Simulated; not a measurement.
# BO (GaSe-type monolayer): the gap up the ladder of methods

Aim: the gap of BO (GaSe-type monolayer) at several levels of theory on one structure, with the time that each takes.

Program: an electronic-structure code. Level of theory: density functionals, hybrids and G0W0, plane waves, PAW. Results are calculated unless marked as measured.

### Step 1. Set-up

The cell holds 4 atoms: 2 B and 2 O. Its edges and angles: a = 2.442 Å, b = 2.442 Å, c = 29.000 Å, α = 90.0°, β = 90.0°, γ = 120.0°. Vacuum lies along c.

The structure was relaxed with PBE. The runs that relaxed it are not among those shown. The Coulomb interaction is cut off across the vacuum.

The logs state that the PAW files were generated under PBE.

### Step 2. PBE on the 9×9×1 mesh

Levels along a band path and on the mesh show where this functional puts the band edges.

This step: DFT, PBE, plane waves, PAW; PAW set soft_1.

Input file input.yaml:

```yaml
crystal:
  lattice:
    - [2.442226206, 0.0, 0.0]
    - [-1.221113103, 2.1150299362, 0.0]
    - [0.0, 0.0, 29.0]
  atoms:
    - { symbol: B, position: [0.3333333333, 0.6666666667, 0.5305535553] }
    - { symbol: B, position: [0.3333333333, 0.6666666667, 0.4694464447] }
    - { symbol: O, position: [0.6666666667, 0.3333333333, 0.5503965249] }
    - { symbol: O, position: [0.6666666667, 0.3333333333, 0.4496034751] }
  periodic: [true, true, false]
kpoints:
  mp_grid: { grid: [9, 9, 1] }
  band_path:
    path:
      - [0, 0, 0]
      - [0.5, 0, 0]
      - [0.3333333333333, 0.3333333333333, 0]
      - [0, 0, 0]
    npoints: 10
hamiltonian:
  xc: pbe
  pseudopotentials: { kind: paw, paw: { folder: soft_1 } }
scf:
  occupations: { method: fermi_dirac, width: 0.02 }
  n_extra_bands: 5
output:
  eigenvalues: true
  forces: true
  stress: true
  write_density: true
  write_potential: true
  elf: true
  volumetric_format: npy
```

Run with:

```bash
$ dft run input.yaml --threads 4 --pin off --max-ram 17510MiB --backend cpu --events-out ev --progress --plain --runs-dir out
```

Numbers of over 12 decimals in the logs are rounded to 6 here.

The log of the run:

```text
scf.n_extra_bands = 5 over 9 filled bands (N_el = 18.0): the run solves 14 bands
Engine: dft, aarch64-unknown-linux-gnu
Pseudopotentials: kind: paw
Pseudopotential: B, paw, valence charge 3, recommended cutoff 420 eV (normal), soft_1/B.paw
Pseudopotential: O, paw, valence charge 6, recommended cutoff 420 eV (normal), soft_1/O.paw
Functional definition: PBE
  parameter kappa = 0.804
  parameter beta = 0.066725
  exchange = pbe_x(kappa = kappa, mu = beta*pi^2/3)
  correlation = pbe_c(beta = beta)
Crystal: 4 atoms, lattice volume = 149.796 Å³
Basis set: ecut = 420 eV, 2839 PW (Γ), exchange–correlation on 36×36×400 points (8 copies of the dense FFT grid, shifted against one another)
Bands: 14, of which v1, the nominal top of the filled ones, is band 9 counted from 1 (8 counted from 0)
Symmetry: 12 space group operations
Space group: P-6m2 (ITA 187), of the structure as read, at distance tolerance 5.3e-5 Å
k-points: 12 of 81 (time reversal used)
Non-local potential: B, projectors of the file, l = 0: 2, l = 1: 2, l = 2: 1
Non-local potential: O, projectors of the file, l = 0: 2, l = 1: 2, l = 2: 1
PAW form: soft (Blöchl's): semilocal exchange-correlation on the pseudo side does not see the compensation charge
PAW one-centre angular grid: B, 110 points (default); XC on 64 Gauss nodes
PAW one-centre angular grid: O, 110 points (default); XC on 64 Gauss nodes
Initial density: superposition of atomic densities (neutral atoms: chi_scale 0, normalization atom)
Initial wavefunctions: pseudopotential atomic-orbital guess
Functional: x = pbe(κ = 0.804, μ = 0.219515), c = pbe(β = 0.066725)
SCF iter   1: F=—  HF=-1449.938020 eV  |F-HF|=—  |Δ(HF+E_count)|=         —  Δρ=6.28e-2  dr2=4.20e0  ethr=3.10e-3  ⟨swp⟩=11.0  Hψ=1573  notcnv=0
preconditioner: auto → none  [insulator: Δε(μ)=5.422 eV  Ē_g=19.237 eV  σ=0.020 eV  W_gap=1.00  n_scr=16 (ndim 8)  ℏωp=12.9 eV  f_vac=0.774  D(μ)=0.00/eV (n_scr^D=0)  ε∞_Penn≈1.4]
SCF iter   2: F=—  HF=-1448.856135 eV  |F-HF|=—  |Δ(HF+E_count)|=    1.08e0  Δρ=2.81e-2  dr2=7.03e-1  ethr=3.10e-3  ⟨swp⟩=4.3  Hψ=574  notcnv=0  defer=12
SCF iter   3: F=—  HF=-1448.733389 eV  |F-HF|=—  |Δ(HF+E_count)|=   1.23e-1  Δρ=1.15e-2  dr2=1.67e-1  ethr=3.10e-3  ⟨swp⟩=3.3  Hψ=439  notcnv=0  defer=12
SCF iter   4: F=—  HF=-1448.704773 eV  |F-HF|=—  |Δ(HF+E_count)|=   2.86e-2  Δρ=3.92e-3  dr2=1.35e-2  ethr=9.29e-4  ⟨swp⟩=3.5  Hψ=436  notcnv=0  defer=12
SCF iter   5: F=—  HF=-1448.705392 eV  |F-HF|=—  |Δ(HF+E_count)|=   6.19e-4  Δρ=9.34e-4  dr2=4.40e-4  ethr=7.48e-5  ⟨swp⟩=4.0  Hψ=396  notcnv=0  defer=12
SCF iter   6: F=—  HF=-1448.705574 eV  |F-HF|=—  |Δ(HF+E_count)|=   1.82e-4  Δρ=2.06e-4  dr2=4.48e-5  ethr=2.45e-6  ⟨swp⟩=3.0  Hψ=352  notcnv=0  defer=12
SCF iter   7: F=—  HF=-1448.705491 eV  |F-HF|=—  |Δ(HF+E_count)|=   8.31e-5  Δρ=2.16e-5  dr2=3.77e-7  ethr=2.49e-7  ⟨swp⟩=3.3  Hψ=342  notcnv=0  defer=12
SCF iter   8: F=-1448.705491 eV  HF=-1448.705491 eV  |F-HF|=1.88e-9  |Δ(HF+E_count)|=   2.96e-8  Δρ=2.81e-6  dr2=7.10e-9  ethr=5.56e-10  ⟨swp⟩=26.5  Hψ=2205  notcnv=0
SCF 1 converged in 8 iterations: F = -1448.705491 eV  dr2 = 7.10e-9
[...]
NSCF: frozen V_eff on 31 k-points
WARN: The output density's exchange-correlation potential varies sharply where the density is thin. Do not read a vacuum level from v_tot or v_xc, or from such a field of the output density. On a cell that repeats whose density bears no net charge and no dipole along the vacuum's axis use v_es (v_loc + v_h of the components); under efield.dipole_correction with no amplitude use v_es + v_field, which holds any externa [...]
SCF converged after 8 iterations
Free energy (F): -1448.705491 eV
Harris-Foulkes:  -1448.705491 eV  (|F-HF|=1.88e-9)
Internal energy: -1448.705491 eV  (E = F + TS)
E sigma→0 (E₀):  -1448.705491 eV
Fermi energy:    -4.215382 eV
--- Per-component energies (eV) ---
  E_band       = -283.839054
  E_kinetic    = 439.664732
  E_local      = -32944.324183  (includes V_loc(G=0)·N_el)
  E_nonlocal   = 121.114973
  E_hartree    = 16226.230582
  E_xc         = -208.403535
  E_vxc        = -259.519261  (∫ρ·V_xc dr)
  E_paw        = -482.768860  (= ΣΔE_a)
  E_vpaw       = -93.234041  (= ΣTr[D̂ρ^β])
  E_aug_tail   = 0.001592  (compensation charges beyond the density's cutoff)
  E_ewald      = 15399.779208
  E_smearing   = -0.000000  (= −TS)
  E_closure    = -0.000000  (closes the sum)
  Σ components = -1448.705491   (vs F -1448.705491, Δ=0.00e0)
--- Forces (eV/Å), atoms counted from 1 ---
  atom   1  B     -0.00000000     0.00000000    -0.00204803
  atom   2  B     -0.00000000     0.00000000     0.00204803
  atom   3  O      0.00000000    -0.00000000     0.00290919
  atom   4  O      0.00000000    -0.00000000    -0.00290919
  max |Σ_I F_I| component: 5.09e-16 eV/Å
--- 2D stress c σ (N/m, compression-positive) ---
        0.043519       0.000000       0.000000
        0.000000       0.043519       0.000000
        0.000000       0.000000       0.000000
  P = ½ c Tr σ = 0.0435 N/m
--- Band table (eV; the first three rows and the last of 12) ---
  k-point 0: bands = [... 5 lower, -10.1899, -10.0065, -10.0065, -6.9368, -0.5248 (-0.5269°), -0.3581 (-0.3637°), 0.5343, 0.6139, ... 1 higher]
  k-point 1: bands = [... 5 lower, -10.9278, -10.5189, -10.3021, -6.7693, -0.1211 (-0.1231°), -0.0213 (-0.0247°), 0.9509, 0.9596, ... 1 higher]
  k-point 2: bands = [... 5 lower, -11.2570, -11.1847, -10.9754, -6.6631, -0.0061 (-0.0061°), 1.0134 (1.0123°), 1.3501 (1.3434°), 2.1128, ... 1 higher]
  k-point 11: bands = [... 5 lower, -15.4716, -11.1066, -9.8855, -8.1967, -1.6532, 2.9353, 5.0991, 5.8530, ... 1 higher]
  ° read free of the cell's end (the report's vacuum.weakly_bound_levels)
```

It took 2 s on 4 threads of Arm Neoverse V2, shared host; peak memory 0.35 GiB.

Reading the cycles: dr2 is the Hartree energy of the density residual (eV), the measure of convergence; HF is the Harris–Foulkes estimate of the energy, which meets the free energy F at convergence.

This step gave:

```yaml
filled_bands: 9
gap: 4.789 eV
valence_top_at: k = (0.111, 0.111, 0.000)
conduction_bottom_at: M
least_direct_gap: 5.934 eV
cell_height: 29.00 Å
thickness_between_outer_atoms: 2.923 Å
ionisation_potential_top_face: 6.649 eV
electron_affinity_top_face: 1.860 eV
```

Over mesh and path the gap is 4.789 eV, from k = (0.111, 0.111, 0.000) to k = (0.500, 0.000, 0.000). The least direct gap found is 5.934 eV, at k = (0.350, 0.000, 0.000). On the 9×9×1 mesh alone the same run gives 4.859 eV, so that mesh misses an edge of PBE: 4.859 − 4.789 = +0.070 eV. The program's warnings for this run: xc potential rough in thin density.

### Step 3. r2SCAN on the 12×12×1 mesh

r2SCAN is a meta-GGA: it depends on the kinetic-energy density as well as on the density and its gradient.

This step: DFT, r2SCAN, plane waves, PAW; PAW set soft_1.

Input file input.yaml:

```yaml
crystal:
  lattice:
    - [2.442226206, 0.0, 0.0]
    - [-1.221113103, 2.1150299362, 0.0]
    - [0.0, 0.0, 29.0]
  atoms:
    - { symbol: B, position: [0.3333333333, 0.6666666667, 0.5305535553] }
    - { symbol: B, position: [0.3333333333, 0.6666666667, 0.4694464447] }
    - { symbol: O, position: [0.6666666667, 0.3333333333, 0.5503965249] }
    - { symbol: O, position: [0.6666666667, 0.3333333333, 0.4496034751] }
  periodic: [true, true, false]
kpoints:
  mp_grid: { grid: [12, 12, 1] }
  band_path:
    path:
      - [0.0, 0.0, 0.0]
      - [0.5, 0.0, 0.0]
      - [0.3333333333, 0.3333333333, 0.0]
      - [0.1111111111, 0.1111111111, 0.0]
      - [0.35, 0.0, 0.0]
    npoints: 1
hamiltonian:
  xc: r2scan
  pseudopotentials: { kind: paw, paw: { folder: soft_1 } }
scf:
  occupations: { method: fixed }
  n_extra_bands: 5
output:
  eigenvalues: true
  forces: true
  stress: true
```

The log of the run:

```text
[...]
Crystal: 4 atoms, lattice volume = 149.796 Å³
Basis set: ecut = 500 eV, 3891 PW (Γ), exchange–correlation on 72×72×864 points (64 copies of the dense FFT grid, shifted against one another)
Bands: 14, of which v1, the nominal top of the filled ones, is band 9 counted from 1 (8 counted from 0)
Symmetry: 12 space group operations
[...]
k-points: 19 of 144 (time reversal used)
[...]
SCF iter   1: F=—  HF=-1452.976642 eV  |F-HF|=—  |Δ(HF+E_count)|=         —  Δρ=6.24e-2  dr2=4.18e0  dr2_τ=6.51e-1  ethr=3.10e-3  ⟨swp⟩=6.8  Hψ=1872  notcnv=0  defer=54
[...]
SCF iter   8: F=-1452.501254 eV  HF=-1452.501254 eV  |F-HF|=9.29e-9  |Δ(HF+E_count)|=   6.39e-8  Δρ=3.25e-6  dr2=2.04e-8  dr2_τ=8.72e-10  ethr=5.56e-10  ⟨swp⟩=19.7  Hψ=2708  notcnv=0
SCF 1 converged in 8 iterations: F = -1452.501254 eV  dr2 = 2.04e-8
[...]
NSCF: frozen V_eff on 5 k-points
SCF converged after 8 iterations
Free energy (F): -1452.501254 eV
[...]
Internal energy: -1452.501254 eV  (E = F + TS)
E sigma→0 (E₀):  -1452.501254 eV
Fermi energy:    -6.952517 eV
[...]
--- Forces (eV/Å), atoms counted from 1 ---
  atom   1  B     -0.00000000    -0.00000000     0.19392803
  atom   2  B     -0.00000000     0.00000000    -0.19392803
  atom   3  O      0.00000000    -0.00000000    -0.30970387
  atom   4  O     -0.00000000    -0.00000000     0.30970387
  max |Σ_I F_I| component: 5.15e-16 eV/Å
--- 2D stress c σ (N/m, compression-positive) ---
       -2.665525      -0.000000       0.000000
       -0.000000      -2.665525      -0.000000
        0.000000       0.000000       0.000000
  P = ½ c Tr σ = -2.6655 N/m
--- Band table (eV; the first three rows and the last of 19) ---
  k-point 0: bands = [... 5 lower, -10.5887, -10.3992, -10.3992, -7.2131, -0.1182 (-0.1357°), -0.0052 (-0.0471°), 0.6995, 0.7988, ... 1 higher]
  k-point 1: bands = [... 5 lower, -10.9701, -10.7835, -10.5740, -7.1054, 0.1143 (0.0969°), 0.2043 (0.1699°), 0.9361, 1.0034, ... 1 higher]
  k-point 2: bands = [... 5 lower, -11.9022, -11.2774, -11.0213, -6.9643, 0.7107 (0.7040°), 0.7938 (0.7789°), 1.3370, 1.6230, ... 1 higher]
  k-point 18: bands = [... 5 lower, -15.9675, -11.6252, -10.3829, -8.6070, -1.3907, 3.3853, 5.8373, 6.4796, ... 1 higher]
  ° read free of the cell's end (the report's vacuum.weakly_bound_levels)
```

Wall time 3.6 s (4 threads); peak memory 0.59 GiB; 13 s of CPU time.

Numbers from this step:

- gap: 5.330 eV
- valence top at: k = (0.111, 0.111, 0.000)
- conduction bottom at: M
- least direct gap: 6.586 eV
- cell height: 29.00 Å
- thickness between outer atoms: 2.923 Å
- ionisation potential (top face): 6.942 eV
- electron affinity (top face): 1.612 eV

Over mesh and listed points the gap is 5.330 eV, from k = (0.111, 0.111, 0.000) to k = (0.500, 0.000, 0.000). The least direct gap found is 6.586 eV, at k = (0.350, 0.000, 0.000). On the 12×12×1 mesh alone the same run gives 5.340 eV, so that mesh misses an edge of r2SCAN: 5.340 − 5.330 = +0.010 eV. r2SCAN against PBE: 5.330 − 4.789 = +0.541 eV. The runs also differ in mesh (9×9×1 and 12×12×1) and plane-wave cutoff (420 eV and 500 eV), so how much of this comes from the functional alone is not known.

### Step 4. HSE06 on the 6×6×1 mesh

HSE06 mixes in a quarter of exact exchange at short range.

This step: DFT, HSE06, plane waves, PAW; PAW set soft_1.

Changes to input.yaml since step 3:

```diff
@@ -12,3 +12,3 @@
 kpoints:
-  mp_grid: { grid: [12, 12, 1] }
+  mp_grid: { grid: [6, 6, 1] }
   band_path:
@@ -22,3 +22,3 @@
 hamiltonian:
-  xc: r2scan
+  xc: hse06
   pseudopotentials: { kind: paw, paw: { folder: soft_1 } }
@@ -27,5 +27,8 @@
   n_extra_bands: 5
+  convergence: { dr2_threshold: 1.0e-10 }
 output:
   eigenvalues: true
-  forces: true
-  stress: true
+  write_density: true
+  write_potential: true
+  elf: true
+  volumetric_format: npy
```

The log of the run:

```text
[...]
davidson cushion auto → on  (no smearing: the cushion is to keep the highest requested band from converging to the state above it; pin scf.eigensolver.cushion to override)
Crystal: 4 atoms, lattice volume = 149.796 Å³
Basis set: ecut = 420 eV, 2839 PW (Γ)
Bands: 14, of which v1, the nominal top of the filled ones, is band 9 counted from 1 (8 counted from 0)
Symmetry: 12 space group operations
[...]
k-points: 7 of 36 (time reversal used)
[...]
k-point 0: bands = [... 5 lower, -11.4051, -11.2117, -11.2117, -7.9756, -0.3359, -0.2164, 0.5937, 0.6632, ... 1 higher]
  k-point 1: bands = [... 5 lower, -12.9390, -12.1235, -11.8639, -7.7183, 0.5527, 0.5700, 1.4118, 1.5162, ... 1 higher]
  k-point 2: bands = [... 5 lower, -13.3166, -12.9675, -12.1481, -8.1742, -0.5826, 2.5357, 3.3724, 3.5310, ... 1 higher]
  k-point 6: bands = [... 5 lower, -17.0646, -12.6755, -11.3850, -9.2715, -1.2050, 3.8262, 6.1263, 6.6965, ... 1 higher]
  the weakly bound empty levels are not read free of the cell's end (exact_exchange)
[key lines of the parts left out:]
Free energy (F): -1448.705096 eV
Fermi energy:    -7.718333 eV
```

Wall time 18 s (4 threads); peak memory 1.2 GiB; 63 s of CPU time.

This step gave:

* gap: 6.293 eV
* valence top at: k = (0.111, 0.111, 0.000)
* conduction bottom at: M
* least direct gap: 7.568 eV
* ionisation potential (top face): 7.694 eV
* electron affinity (top face): 1.400 eV
* exact-exchange fraction: 0.25

Over mesh and listed points the gap is 6.293 eV, from k = (0.111, 0.111, 0.000) to k = (0.500, 0.000, 0.000). The least direct gap found is 7.568 eV, at k = (0.350, 0.000, 0.000). On the 6×6×1 mesh alone the same run gives 6.318 eV, so that mesh misses an edge of HSE06: 6.318 − 6.293 = +0.025 eV. HSE06 against PBE: 6.293 − 4.789 = +1.504 eV. The runs also differ in mesh (9×9×1 and 6×6×1), so how much of this comes from the functional alone is not known. The program's warnings for this run: xc potential rough in thin density.

### Step 5. PBE0 on the 6×6×1 mesh

PBE0 mixes in a quarter of exact exchange at all distances.

This step: DFT, PBE0, plane waves, PAW; PAW set soft_1.

Changes to input.yaml since step 4:

```diff
@@ -22,3 +22,3 @@
 hamiltonian:
-  xc: hse06
+  xc: pbe0
   pseudopotentials: { kind: paw, paw: { folder: soft_1 } }
@@ -27,3 +27,2 @@
   n_extra_bands: 5
-  convergence: { dr2_threshold: 1.0e-10 }
 output:
```

The log of the run:

```text
[...]
Crystal: 4 atoms, lattice volume = 149.796 Å³
Basis set: ecut = 420 eV, 2839 PW (Γ)
Bands: 14, of which v1, the nominal top of the filled ones, is band 9 counted from 1 (8 counted from 0)
Symmetry: 12 space group operations
[...]
k-points: 7 of 36 (time reversal used)
[...]
k-point 0: bands = [... 5 lower, -11.8072, -11.6137, -11.6137, -8.3895, -0.1412, -0.0504, 0.6866, 0.7639, ... 1 higher]
  k-point 1: bands = [... 5 lower, -13.3564, -12.5279, -12.2679, -8.1279, 0.7686, 0.7716, 1.5451, 1.6069, ... 1 higher]
  k-point 2: bands = [... 5 lower, -13.7236, -13.3739, -12.5623, -8.5817, -0.2061, 2.8996, 3.5767, 3.7390, ... 1 higher]
  k-point 6: bands = [... 5 lower, -17.4851, -13.0901, -11.7941, -9.6801, -0.8353, 4.2171, 6.5217, 7.0830, ... 1 higher]
  the weakly bound empty levels are not read free of the cell's end (exact_exchange)
[key lines of the parts left out:]
Free energy (F): -1448.967616 eV
Fermi energy:    -8.127893 eV
```

Run time: 18 s. Hardware: 4 threads; peak memory 1.2 GiB; 64 s of CPU time.

Numbers from this step:

- gap: 7.077 eV
- valence top at: k = (0.111, 0.111, 0.000)
- conduction bottom at: M
- least direct gap: 8.248 eV
- ionisation potential (top face): 8.102 eV
- electron affinity (top face): 1.025 eV
- exact-exchange fraction: 0.25

Over mesh and listed points the gap is 7.077 eV, from k = (0.111, 0.111, 0.000) to k = (0.500, 0.000, 0.000). The least direct gap found is 8.248 eV, at k = Γ. On the 6×6×1 mesh alone the same run gives 7.103 eV, so that mesh misses an edge of PBE0: 7.103 − 7.077 = +0.026 eV. PBE0 against HSE06: 7.077 − 6.293 = +0.784 eV, with the same mesh, files and cutoff, and both edges at the same k points. The program's warnings for this run: xc potential rough in thin density.

### Step 6. G0W0@PBE, 9×9×1 mesh, 290 empty bands, screening to 90 eV, PAW set soft_1 files

G0W0 replaces the xc potential by a self-energy built once from the orbitals of the start. Levels are corrected in the window of bands that the input names, at points of the mesh.

This step: G0W0 on PBE, plane waves, PAW; PAW set soft_1.

Input file input.yaml:

```yaml
crystal:
  lattice:
    - [2.442226206, 0.0, 0.0]
    - [-1.221113103, 2.1150299362, 0.0]
    - [0.0, 0.0, 29.0]
  atoms:
    - { symbol: B, position: [0.3333333333, 0.6666666667, 0.5305535553] }
    - { symbol: B, position: [0.3333333333, 0.6666666667, 0.4694464447] }
    - { symbol: O, position: [0.6666666667, 0.3333333333, 0.5503965249] }
    - { symbol: O, position: [0.6666666667, 0.3333333333, 0.4496034751] }
  periodic: [true, true, false]
kpoints:
  mp_grid: { grid: [9, 9, 1] }
hamiltonian:
  xc: pbe
  pseudopotentials: { kind: paw, paw: { folder: soft_1 } }
scf:
  occupations: { method: fixed }
  convergence: { dr2_threshold: 1.0e-10 }
gw:
  n_empty_bands: 290
  ecut_chi: 90.0
  qp_bands: [v2, c2]
  qp_kpoints: band_edges
  screening: { model: contour_deformation }
```

The log of the run:

```text
[...]
Crystal: 4 atoms, lattice volume = 149.796 Å³
Basis set: ecut = 420 eV, 2839 PW (Γ)
Bands: 13, of which v1, the nominal top of the filled ones, is band 9 counted from 1 (8 counted from 0)
Symmetry: 12 space group operations
[...]
k-points: 12 of 81 (time reversal used)
[...]
1    11     -0.0183    -1.5506    -1.1793    -3.2290  0.9372     0.4818     0.4808  root
[...]
11     8     -9.8852   -27.2754     4.9344   -20.7790  0.7896   -11.4775   -11.4472  root
    11     9     -8.1964   -18.9211     2.4867   -14.9006  0.8062    -9.7597    -9.7302  root
    11    10     -1.6529    -9.1492    -3.5975   -14.3201  0.8385    -0.0613    -0.0795  root
    11    11      2.9356    -9.4867    -4.9461   -16.4559  0.7772     4.8870     4.9588  root
[key lines of the parts left out:]
SCF converged after 10 iterations
Free energy (F): -1448.705429 eV
Fermi energy:    -6.648895 eV
```

Elapsed: 2.4 min, on 4 threads; peak memory 1.5 GiB; 9.1 min of CPU time.

This step gave:

| Item | Value |
| --- | --- |
| bands summed | 299 |
| plane waves in the screening matrix | 255 |
| G0W0 gap over the corrected points | 7.761 eV |
| k of the valence top | 0.1111, 0.1111, 0 |
| k of the conduction bottom | 0, 0.4444, 0 |
| starting gap on the mesh | 4.859 eV |
| Z at the valence top | 0.8142 |
| Z at the conduction bottom | 0.8374 |
| least direct G0W0 gap over the corrected points | 8.292 eV |

Over all 12 irreducible mesh points the G0W0 gap is 7.761 eV, from k = (0.111, 0.111, 0.000) to k = (0.000, 0.444, 0.000). The PBE gap of this run on the mesh is 4.859 eV. The two states that bound the G0W0 gap lie that far apart at the start, so the correction of the gap is 7.761 − 4.859 = +2.902 eV.

(Part 1 of 2 ends here.)

[Paths, hosts, dates, memory and timing lines, banners, echoed tables and standing remarks are left out of the program output.]

[Logs are printed without paths, hosts, clocks, repeated set-up lines and the standing remarks that a program may print on its own settings, such as how far it seeks lower states.]

[Runs of the session that timed out or met a known fault of the program may be left out.]

[Cells called generated may have been cut or substituted from an entry of the Crystallography Open Database or the Materials Project.]

[Hosts, paths, dates, database ids (printed as entryN), source tags and the programs' standing remarks are cut or masked in the printed files.]
